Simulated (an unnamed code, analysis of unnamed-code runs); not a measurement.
# Vibrations at Ca_Ga in GaP (F-43m)

Aim: the vibrational modes that Ca_Ga brings to GaP (F-43m) at charge −1. Model: a cell of 64 host atoms with 1 Ga taken out and 1 Ca put in, relaxed beforehand.

Program: the unnamed code. Level of theory: plane-wave PAW DFT, PBE; finite-displacement force constants among the atoms nearest to a defect, the others at rest. Results are calculated unless marked as measured.

### 1. Set-up

The cell holds 64 atoms: 31 Ga, 32 P and 1 Ca. Its edges and angles: a = 11.012 Å, b = 11.012 Å, c = 11.012 Å, α = 90.0°, β = 90.0°, γ = 90.0°. It derives from GaP (space group F-43m). Nearest the centre at fractional (0.500, 0.500, 0.500): Ca57 at 0.01 Å, P8 at 2.65 Å, P46 at 2.66 Å, P53 at 2.66 Å, P31 at 2.66 Å, Ga34 at 3.93 Å, Ga51 at 3.94 Å, Ga12 at 3.94 Å. The cell carries charge −1.

The cell's shortest repeat is 11.0 Å.

### 2. Vibrational modes, charge −1

Forces under small displacements give the force constants. A mode that lives on the defect needs only the atoms around it, at up to six displacements each.

The 5 atoms nearest to the defect's starting centre are displaced in turn, the others stay at rest.

Input file phon.qm1/input.yaml:

```yaml
crystal:
  lattice:
    - [11.01196805, 0.0, 0.0]
    - [0.0, 0.0, -11.01196805]
    - [0.0, 11.01196805, 0.0]
  atoms:
    - { symbol: Ga, position: [-0.00011550533, 0.00036129214, 0.00035658952] }
    - { symbol: Ga, position: [-0.00026905472, 0.25055230631, 0.25053144289] }
    - { symbol: Ga, position: [0.25009438593, 0.00017357333, 0.2505738141] }
    - { symbol: Ga, position: [0.25012858296, 0.25054017076, 0.00017219407] }
    - { symbol: P, position: [0.12245167798, 0.12292596762, 0.37517373998] }
    - { symbol: P, position: [0.12245587363, 0.37517604802, 0.12286232554] }
    - { symbol: P, position: [0.37474158998, 0.12290874692, 0.12294696614] }
    - { symbol: P, position: [0.36094329314, 0.36142487651, 0.36138055868] }
    - { symbol: Ga, position: [-1.452753e-05, 0.00045060051, 0.50041603516] }
    - { symbol: Ga, position: [9.863896e-05, 0.25060744766, 0.75016106951] }
    - { symbol: Ga, position: [0.25014459013, 0.00052729238, 0.75012840402] }
    - { symbol: Ga, position: [0.24693468029, 0.24739554505, 0.49807535326] }
    - { symbol: P, position: [0.12498462668, 0.12542334671, 0.87526849358] }
    - { symbol: P, position: [0.12542944625, 0.37541899966, 0.62526771568] }
    - { symbol: P, position: [0.37496028709, 0.12587777103, 0.62524388748] }
    - { symbol: P, position: [0.37498243427, 0.37541501718, 0.87482534569] }
    - { symbol: Ga, position: [-2.952525e-05, 0.50041165634, 0.00042469011] }
    - { symbol: Ga, position: [0.00010095348, 0.75015510678, 0.25058999044] }
    - { symbol: Ga, position: [0.24690454071, 0.49807712546, 0.24733187298] }
    - { symbol: Ga, position: [0.25013109457, 0.75017829929, 0.00051715191] }
    - { symbol: P, position: [0.12544095768, 0.6252571932, 0.37539515556] }
    - { symbol: P, position: [0.12497150672, 0.87527772758, 0.1254216899] }
    - { symbol: P, position: [0.37494653562, 0.62526855059, 0.12583422114] }
    - { symbol: P, position: [0.37499087359, 0.87482097233, 0.37539222072] }
    - { symbol: Ga, position: [-8.697743e-05, 0.50032725501, 0.5003213088] }
    - { symbol: Ga, position: [-0.00023633898, 0.75014718525, 0.75011078235] }
    - { symbol: Ga, position: [0.24681840249, 0.50256259574, 0.75343403081] }
    - { symbol: Ga, position: [0.24686013638, 0.75339011633, 0.50254069023] }
    - { symbol: P, position: [0.12241789427, 0.62553843607, 0.87786521964] }
    - { symbol: P, position: [0.12244740157, 0.87785312543, 0.62548966774] }
    - { symbol: P, position: [0.36053813707, 0.63974012768, 0.63978308816] }
    - { symbol: P, position: [0.37478951843, 0.87797731893, 0.87795187725] }
    - { symbol: Ga, position: [0.49996799546, 0.00047298457, 0.00043047647] }
    - { symbol: Ga, position: [0.49761451453, 0.24740961272, 0.24739907001] }
    - { symbol: Ga, position: [0.74971611615, 0.00054724075, 0.2505558845] }
    - { symbol: Ga, position: [0.74972305435, 0.25061156768, 0.00048510482] }
    - { symbol: P, position: [0.62482446895, 0.12588401636, 0.37539250556] }
    - { symbol: P, position: [0.62481095219, 0.37539700048, 0.12585665075] }
    - { symbol: P, position: [0.87480794765, 0.12544660707, 0.1253952747] }
    - { symbol: P, position: [0.87437709072, 0.37539630123, 0.37540185846] }
    - { symbol: Ga, position: [0.49991152555, 0.00036543828, 0.5003398304] }
    - { symbol: Ga, position: [0.50211194761, 0.24729072563, 0.75335700423] }
    - { symbol: Ga, position: [0.74966790461, 0.0001749853, 0.7501404865] }
    - { symbol: Ga, position: [0.75295343776, 0.24728273792, 0.5025649361] }
    - { symbol: P, position: [0.62506646116, 0.1229058192, 0.87784095846] }
    - { symbol: P, position: [0.63921138203, 0.36107292208, 0.63963907261] }
    - { symbol: P, position: [0.87740829429, 0.12287681345, 0.62553913917] }
    - { symbol: P, position: [0.87748312672, 0.37527303804, 0.87790265493] }
    - { symbol: Ga, position: [0.499905135, 0.50036536991, 0.00033951542] }
    - { symbol: Ga, position: [0.50209662597, 0.75341047127, 0.24722685717] }
    - { symbol: Ga, position: [0.75293061573, 0.50253297443, 0.24730086893] }
    - { symbol: Ga, position: [0.74971366684, 0.75015633087, 0.00017139832] }
    - { symbol: P, position: [0.63925957728, 0.63975466053, 0.36097176108] }
    - { symbol: P, position: [0.62508088765, 0.87787907639, 0.12284745356] }
    - { symbol: P, position: [0.87740568721, 0.62551590407, 0.12290129618] }
    - { symbol: P, position: [0.87750320038, 0.87797563783, 0.37520266029] }
    - { symbol: Ca, position: [0.5001647399, 0.5007702653, 0.50063295638] }
    - { symbol: Ga, position: [0.49767032319, 0.75349794672, 0.75348374533] }
    - { symbol: Ga, position: [0.75301001637, 0.49814469246, 0.75341132493] }
    - { symbol: Ga, position: [0.75304692137, 0.75347720991, 0.4980640142] }
    - { symbol: P, position: [0.62484470783, 0.62529893729, 0.87483293619] }
    - { symbol: P, position: [0.62482988459, 0.87482636582, 0.6252539433] }
    - { symbol: P, position: [0.87439819611, 0.62528347436, 0.62524345941] }
    - { symbol: P, position: [0.87483401805, 0.87526847616, 0.87525304473] }
  host:
    repeats: [2, 2, 2]
    atoms:
      - { symbol: Ga, position: [0.0, 0.0, 0.0] }
      - { symbol: Ga, position: [0.0, 0.5, 0.5] }
      # ... 6 more atoms of the perfect host
total_charge: -1
basis:
  ecutwfc: 420
  xc_grid: 2
hamiltonian:
  xc: pbe
kpoints:
  mp_grid: { grid: [1, 1, 1] }
scf:
  occupations: { method: fermi_dirac, width: 0.01 }
  max_iter: 60
output: {}
checkpoint:
  read: "../qm1.relax_smeared.run"
  write: "../phon.qm1.run"
  compress: false
  write_wavefunctions: false
  write_every: 100000
phonons:
  supercell: [1, 1, 1]
  displaced_sites: [7, 30, 45, 52, 56]
```

The run is started by

```sh
$ dft run input.yaml --threads 4 --pin off --max-ram 14131MiB --backend cpu --events-out ev --progress --plain --runs-dir out
```

Numbers of over 12 decimals in the logs are rounded to 6 here.

Log:

```text
[... repeated set-up lines and file paths are left out, and long positions are rounded to six places ...]
Engine: dft, aarch64-unknown-linux-gnu
Pseudopotentials: kind: paw
Pseudopotential: Ga, paw, valence charge 13, recommended cutoff 420 eV (normal), Ga.paw
Pseudopotential: P, paw, valence charge 5, recommended cutoff 420 eV (normal), P.paw
Pseudopotential: Ca, paw, valence charge 10, recommended cutoff 420 eV (normal), Ca.paw
Functional definition: PBE
  parameter kappa = 0.804
  parameter beta = 0.066725
  exchange = pbe_x(kappa = kappa, mu = beta*pi^2/3)
  correlation = pbe_c(beta = beta)
Crystal: 64 atoms, lattice volume = 1335.349 Å³
Basis set: ecut = 420 eV, 26001 PW (Γ), exchange–correlation on 150×150×150 points (8 copies of the dense FFT grid, shifted against one another)
Bands: 351, of which v1, the nominal top of the filled ones, is band 287 counted from 1 (286 counted from 0)
Symmetry: 1 space group operations
k-points: 1
Non-local potential: Ga, projectors of the file, l = 0: 2, l = 1: 2, l = 2: 3, l = 3: 1
Non-local potential: P, projectors of the file, l = 0: 2, l = 1: 2, l = 2: 2
Non-local potential: Ca, projectors of the file, l = 0: 3, l = 1: 2, l = 2: 2
PAW form: soft (Blöchl's): semilocal exchange-correlation on the pseudo side does not see the compensation charge
PAW one-centre angular grid: Ga, 590 points (default); XC on 64 Gauss nodes
PAW one-centre angular grid: P, 110 points (default); XC on 64 Gauss nodes
PAW one-centre angular grid: Ca, 110 points (default); XC on 64 Gauss nodes
Initial density: read from a saved state, or passed on in memory by an earlier SCF of this step, an earlier step, the calling program or the single point that the run made first
Initial wavefunctions: those read from a saved state, or passed on in memory by an earlier step or the calling program
Functional: x = pbe(κ = 0.804, μ = 0.219515), c = pbe(β = 0.066725)
iter 1 solved again at ethr=1.01e-11 eV; its pass at ethr=3.10e-3 eV (dr2=5.79e-8 eV) is discarded
SCF iter   1: F=—  HF=-143287.433795 eV  |F-HF|=—  |Δ(HF+E_count)|=         —  Δρ=1.84e-6  dr2=5.78e-8  ethr=1.01e-11  ⟨swp⟩=2.0  Hψ=977  notcnv=0
preconditioner: auto → Resta (q_TF=auto, 2.370 Å⁻¹)  ε∞=4.1  [insulator: Δε(μ)=1.461 eV  Ē_g=13.885 eV  σ=0.010 eV  W_gap=1.00  n_scr=304 (ndim 8)  ℏωp=24.3 eV  f_vac=0.014  D(μ)=0.00/eV (n_scr^D=0)  ε∞_Penn≈4.1]
SCF iter   2: F=—  HF=-143287.433795 eV  |F-HF|=—  |Δ(HF+E_count)|=   3.64e-8  Δρ=1.24e-6  dr2=2.77e-8  ethr=1.01e-11  ⟨swp⟩=2.0  Hψ=388  notcnv=0
SCF iter   3: F=—  HF=-143287.433795 eV  |F-HF|=—  |Δ(HF+E_count)|=   3.57e-8  Δρ=2.93e-7  dr2=9.97e-10  ethr=4.82e-12  ⟨swp⟩=2.0  Hψ=637  notcnv=0
SCF iter   4: F=—  HF=-143287.433795 eV  |F-HF|=—  |Δ(HF+E_count)|=  2.91e-10  Δρ=1.23e-7  dr2=1.68e-10  ethr=1.00e-12  ⟨swp⟩=2.0  Hψ=634  notcnv=0
SCF iter   5: F=-143287.433795 eV  HF=-143287.433795 eV  |F-HF|=0.00e0  |Δ(HF+E_count)|=  1.16e-10  Δρ=4.06e-8  dr2=2.11e-11  ethr=1.00e-12  ⟨swp⟩=5.0  Hψ=1243  notcnv=0
SCF 1 converged in 5 iterations: F = -143287.433795 eV  dr2 = 2.11e-11
[...]
SCF 2 converged in 9 iterations: F = -143287.433767 eV  dr2 = 1.07e-12
[...]
SCF 3 converged in 6 iterations: F = -143287.433753 eV  dr2 = 3.13e-12
[...]
SCF 4 converged in 9 iterations: F = -143287.433750 eV  dr2 = 1.02e-12
[...]
SCF 5 converged in 6 iterations: F = -143287.433770 eV  dr2 = 2.95e-12
[...]
SCF 6 converged in 9 iterations: F = -143287.433764 eV  dr2 = 1.09e-12
[...]
SCF 7 converged in 6 iterations: F = -143287.433756 eV  dr2 = 3.07e-12
[...]
SCF 8 converged in 9 iterations: F = -143287.433754 eV  dr2 = 1.07e-12
[...]
SCF 9 converged in 6 iterations: F = -143287.433767 eV  dr2 = 2.67e-12
[...]
SCF 10 converged in 9 iterations: F = -143287.433762 eV  dr2 = 1.07e-12
[...]
SCF 11 converged in 6 iterations: F = -143287.433758 eV  dr2 = 2.63e-12
[...]
SCF 12 converged in 9 iterations: F = -143287.433759 eV  dr2 = 1.06e-12
[...]
SCF 13 converged in 6 iterations: F = -143287.433761 eV  dr2 = 2.39e-12
[...]
SCF 14 converged in 9 iterations: F = -143287.433767 eV  dr2 = 1.89e-12
[...]
SCF 27 converged in 6 iterations: F = -143287.433763 eV  dr2 = 2.62e-12
[...]
SCF 28 converged in 9 iterations: F = -143287.433767 eV  dr2 = 1.07e-12
[...]
SCF 29 converged in 6 iterations: F = -143287.433753 eV  dr2 = 2.80e-12
[...]
SCF 30 converged in 9 iterations: F = -143287.433769 eV  dr2 = 1.10e-12
[...]
SCF 31 converged in 6 iterations: F = -143287.433752 eV  dr2 = 2.81e-12
SCF converged after 5 iterations
Free energy (F): -143287.433795 eV
Harris-Foulkes:  -143287.433795 eV  (|F-HF|=0.00e0)
Internal energy: -143287.433795 eV  (E = F + TS)
E sigma→0 (E₀):  -143287.433795 eV
Fermi energy:    7.581673 eV
--- Per-component energies (eV) ---
  E_band       = -2070.432072
  E_kinetic    = 6136.410202
  E_local      = -69959.329266  (includes V_loc(G=0)·N_el)
  E_nonlocal   = 14334.423046
  E_hartree    = 32216.897491
  E_xc         = -4254.858334
  E_vxc        = -3924.567108  (∫ρ·V_xc dr)
  E_paw        = -80754.855655  (= ΣΔE_a)
  E_vpaw       = -13091.161629  (= ΣTr[D̂ρ^β])
  E_aug_tail   = -0.002776  (compensation charges beyond the density's cutoff)
  E_ewald      = -41006.118504
  E_smearing   = -0.000000  (= −TS)
  E_closure    = 0.000000  (closes the sum)
  E_deformation_potential = -13.162172  (in the stress; not in F)
  Σ components = -143287.433795   (vs F -143287.433795, Δ=0.00e0)
--- Forces (eV/Å), atoms counted from 1 ---
  atom   1  Ga     0.00111573    -0.00183189     0.00066728
  atom   2  Ga     0.00123606    -0.00269206     0.00127168
  [... 5 atoms left out ...]
  atom   8  P     -0.00261489     0.00072262    -0.00045160
  [... 3 atoms left out ...]
  atom  12  Ga    -0.00172956    -0.00246130     0.00140526
  [... 6 atoms left out ...]
  atom  19  Ga    -0.00018880    -0.00098839     0.00149794
  [... 11 atoms left out ...]
  atom  31  P      0.00262384    -0.00384561     0.00148099
  [... 2 atoms left out ...]
  atom  34  Ga     0.00090042    -0.00313644     0.00332490
  [... 9 atoms left out ...]
  atom  44  Ga     0.00178590     0.00235334     0.00190493
  [... 1 atom left out ...]
  atom  46  P     -0.00066993    -0.00151006    -0.00187648
  [... 4 atoms left out ...]
  atom  51  Ga     0.00255842    -0.00389722    -0.00373913
  [... 1 atom left out ...]
  atom  53  P     -0.00128252     0.00281282     0.00338722
  [... 3 atoms left out ...]
  atom  57  Ca    -0.00135809    -0.00101135     0.00153867
  [... 7 atoms left out ...]
  max |Σ_I F_I| component: 1.32e-6 eV/Å
--- Band table (eV) ---
  k-point 0: bands = ["-32.4709", "-13.6039", "-13.6030", "-13.6028", [... 343 left out ...] "12.2459", "12.2462", "12.2474", "12.2741"]
--- Phonons: 30 displaced members + reference (amplitude 0.0025 Å, Σ member SCF iterations 225) ---
  symmetry images taken by strict's conditions (phonons.symmetry_images: auto; settled by no image being taken that strict refuses)
  force constants formed among 5 of 64 sites (P 7, P 30, P 45, P 52, Ca 56); the other 59 at rest. The modes move the named sites alone.
  the frequencies, the zero-point energy and the sums are of the block with the acoustic sum rule laid on its rows. Row sums over every site: 2.1e-4 eV/Å² at the most
  transpose residual: 6.7e-5 eV/Å²
  largest component of a force at the reference: 3.8e-3 eV/Å on a named site, 4.2e-3 eV/Å on a site at rest
  frequencies among the named sites at Γ of the cell (cm⁻¹): 109.94 110.03 110.50 285.17 327.40 327.50 327.65 336.05 336.11 336.15 338.94 339.02 343.11 343.14 343.15
  unstable modes among the named sites: 0
  frequencies as built, with no sum rule (cm⁻¹): 109.94 110.04 110.50 285.17 327.39 327.49 327.65 336.05 336.11 336.15 338.94 339.02 343.11 343.14 343.15
  zero-point energy: 0.267425 eV/cell   skipped modes (ω ≤ 0): 0
  not written: the harmonic force-constant file, the file of eigenvectors (these modes' are written with the force constants), the density of states and the dispersion, which are of every site
```

It took 6.9 min on 4 threads of Arm Neoverse V1, shared host; peak memory 1.7 GiB; 26 min of CPU time.

In the SCF lines HF is the Harris–Foulkes energy and dr2 the Hartree energy of the density residual, in eV; the loop may stop once dr2 is under the threshold and the program's other checks hold. Hψ counts applications of the Hamiltonian.

Frequencies (cm⁻¹): 110, 110, 110, 285, 327, 328, 328, 336, 336, 336, 339, 339, 343, 343, 343.

The highest modes, neighbours within 0.3 cm⁻¹ together, with the atoms that hold the largest share of the mass-weighted motion:

| mode (cm⁻¹) | modes | mostly on | share |
| --- | --- | --- | --- |
| 343 | 3 | Ca57 and 4 P | 1.00 |
| 339 | 2 | 4 P atoms | 1.00 |
| 336 | 3 | 4 P atoms | 0.97 |
| 328 | 3 | 4 P atoms | 1.00 |
| 285 | 1 | 4 P atoms | 1.00 |

Displacements in the mode at 343 cm⁻¹ (one member of the set), the longest set to 1:

```
atom      x      y      z
 P46  -0.66  -0.48  -0.58
Ca57   0.14   0.70   0.62
 P53   0.61  -0.40  -0.37
 P31   0.01   0.25   0.17
  P8  -0.07   0.07   0.26
```

### 3. Outcome

```yaml
atoms_displaced: 5
highest_modes: 343 (3 modes), 339 (2 modes), 336 (3 modes), 328 (3 modes) cm⁻¹
highest_mode_lies_on: Ca57 and 4 P, share 1.00
```

In words: The highest mode among the displaced atoms lies at 343 cm⁻¹, with a share of 1.00 on Ca57 and 4 P. No mode lies more than 3 % above the host's highest zone-centre mode (379 cm⁻¹, from a linear-response run of the host's unit cell, which may be at another functional or a lower cutoff, so it is good to some per cent); those near or below it would mix with host modes that the held atoms shut out, so they aren't local modes for certain. In the relaxed cell the nearest neighbours of Ca57 are P53 at 2.66 Å, P31 at 2.66 Å and P46 at 2.66 Å. Limits: harmonic modes at zero temperature, the far atoms held, one cell of 64 atoms sampled at the zone centre, and PBE's own bond lengths, which move frequencies by a few per cent.

[Logs are printed without paths, hosts, clocks, repeated set-up lines and the standing remarks that a program may print on its own settings, such as how far it seeks lower states.]

[Hosts, paths, dates, database ids (printed as entryN), source tags and the programs' standing remarks are cut or masked in the printed files.]

[For some hosts the program warned that the k-mesh of the response run may be too coarse for force constants and the static dielectric constant; such warnings are not shown here.]
